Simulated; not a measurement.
# Is the response still linear at 0.5 V/Å? 2H-MoSSe 3 layers, 2H (AA')

The dipole of a slab grows in proportion to a weak field along its normal. Does the weak-field slope carry to a strong field?

Set-up. Plane waves with PAW datasets (the program's set soft_2), PBEsol-D3(BJ); atoms held at their relaxed places, 18 Å of vacuum, dipole correction, cell area 8.70 Å², 18×18 k-points, smearing 0.05 eV. Without field the slab has a gap of 0.22 eV.

| run | field (V/Å) | dipole (e·Å) |
| --- | --- | --- |
| run 1 | −0.10 | −0.16804 |
| run 2 | 0.00 | −0.08861 |
| run 3 | 0.10 | −0.00832 |
| run 4 | 0.50 | ? |

**Question.** What value belongs in the row marked “?”, and how far can the other rows tell?

A least-squares line through the 3 rows shown has slope 0.798600 and intercept −0.088323; no row lies more than 0.00029 e·Å off it. A perfect conductor with that slope would be 180.95 × 0.79860 / 8.70 = 16.61 Å thick. At 0.50 it gives 0.798600 × 0.50 + (−0.088323) = 0.31098 e·Å, beyond the rows fitted. Rounding and scatter of the rows alone allow about ±0.00143 e·Å there.

The run itself gives 0.31939 e·Å: a miss of +0.00841 e·Å. That is 2.1 % of the induced dipole, a small departure from the straight line; meanwhile the gap has gone from 0.22 eV to under 0.05 eV.

**Limits.** Ions are held, so this is the electronic response. Of the series that stay linear within 1 %, this collection keeps about one in seven, and it keeps all that bend. With a small gap or none the response hangs on mesh and smearing, which were not varied here.

Measured cost of this study's runs, whether or not they are used above (MoSeS, 9 atoms, cutoff 420 eV), all on 8 threads of Arm Neoverse V2, shared host:

| run | level | k-mesh | runs | wall time |
| --- | --- | --- | --- | --- |
| cell relaxation | PBEsol-D3(BJ) | 12×12×1 | 1 | 1.7 min |
| SCF, bands and DOS | PBEsol-D3(BJ) | 18×18×1 | 2 | 28 to 29 s each |
| SCF and bands | PBEsol-D3(BJ) | 18×18×1 | 3 | 22 to 24 s each |
| SCF and bands | PBE, spin-orbit | 12×12×1 | 2 | 1.7 to 2.2 min each |
